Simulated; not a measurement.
Records of electronic-structure calculations.

### In3GaP4 (In on 75 % of the Ga sites, one arrangement): spectral function in the small cell's zone

It takes space group Amm2 (No. 38, orthorhombic). Conventional cell: a = 4.076 Å, b = 8.152 Å, c = 11.529 Å, α = 90.00°, β = 90.00°, γ = 90.00°. In has 4 P at 2.50 to 2.56 Å nearest. Nearest to In lie 4 P at 2.50 to 2.53 Å. Ga has 4 P at 2.39 to 2.43 Å nearest. P has 4 In at 2.50 Å nearest. P has 1 Ga at 2.39 Å and 3 In at 2.53 Å nearest. Nearest to P lie 2 Ga at 2.43 Å and 2 In at 2.56 Å. It derives from GaP. Farther neighbours are not listed.

```yaml
method: DFT, LDA, plane-wave PAW, scalar-relativistic; PAW set soft_1
program: unnamed code
settings_of_one_run: cutoff 420 eV, 4×4×4 k-mesh, Fermi-Dirac occupations, smearing width 0.02 eV, photon energies (21.2, 150, 1486.7, 2150, 5950) eV, gaussian fwhm 0.3 eV, lorentzian fwhm at zero 0.05 eV, lorentzian slope 0.05 eV per eV, sample temperature 300 K, light unpolarised, analyser angle 60 deg from the beam (unpolarised) or the polarisation (linear), emission gaussian fwhm 0.8 eV, DOS method Gaussian, spectral half width 0.2 eV, supercell matrix ([2, 0, 0], [0, 2, 0], [0, 0, 2]), paw, PAW set soft 1
cost: 2 runs, 1.9 min in all on 4 threads of Arm Neoverse V1, shared host (the runs of this entry)
notes: The structure was built from a prototype and need not be the compound’s stable phase. At 1486.7 eV the valence spectrum has its highest listed peak within 13 eV at 9.7 eV (P 3s), and the deeper In 4d line at 14.2 eV is higher still (without the spin–orbit splitting that a measurement shows). Spin–orbit coupling is left out, which matters for the heavy atoms here. Semilocal Kohn–Sham gaps are too small.
least_gap_of_the_main_run_on_its_meshes_and_path: 0.45 eV
valence_top_among_the_solved_points: 0.00 eV, weight 0.95 at (0.00, 0.00, 0.00) of the small cell's zone
conduction_bottom_among_the_solved_points: 0.45 eV, weight 0.76 at (0.00, 0.00, 0.00) of the small cell's zone
weight_of_the_stored_levels_near_the_edges_6_ev_each_way_at_most_held_by_levels_of_under_half_a_state: 33 %, in 11.7 levels a point
strongest_listed_peak_within_13_ev_of_the_zero_at_1486p7_ev: 9.7 eV binding, mostly P 3s
strongest_listed_peak_within_13_ev_of_the_zero_at_21p2_ev: 2.0 eV binding, mostly P 3p
```

In In3GaP4 (In on 75 % of the Ga sites, one arrangement), 50 % of the unfolded weight of the stored levels near the edges (6 eV each way at most) lies in levels of weight 0.8 or more, which follow one band of the small cell, and 33 % in levels under 0.5; close or degenerate levels can share a band's weight without a visible splitting, and the cell has a gap of 0.45 eV. At 21.2 eV the valence spectrum has its highest listed peaks within 10.8 eV at 1.1 eV (P 3p), 2.0 eV (P 3p), 2.8 eV (P 3p) and 5.7 eV (P 3p).

[Logs are printed without paths, hosts, clocks, repeated set-up lines and the standing remarks that a program may print on its own settings, such as how far it seeks lower states.]

[Hosts, paths, dates, database ids (printed as entryN), source tags and the programs' standing remarks are cut or masked in the printed files.]

[Maps of the electrostatic potential energy from the program leave out the sawtooth potential of an applied field or a dipole correction, so their vacuum need not be flat; work functions include it.]
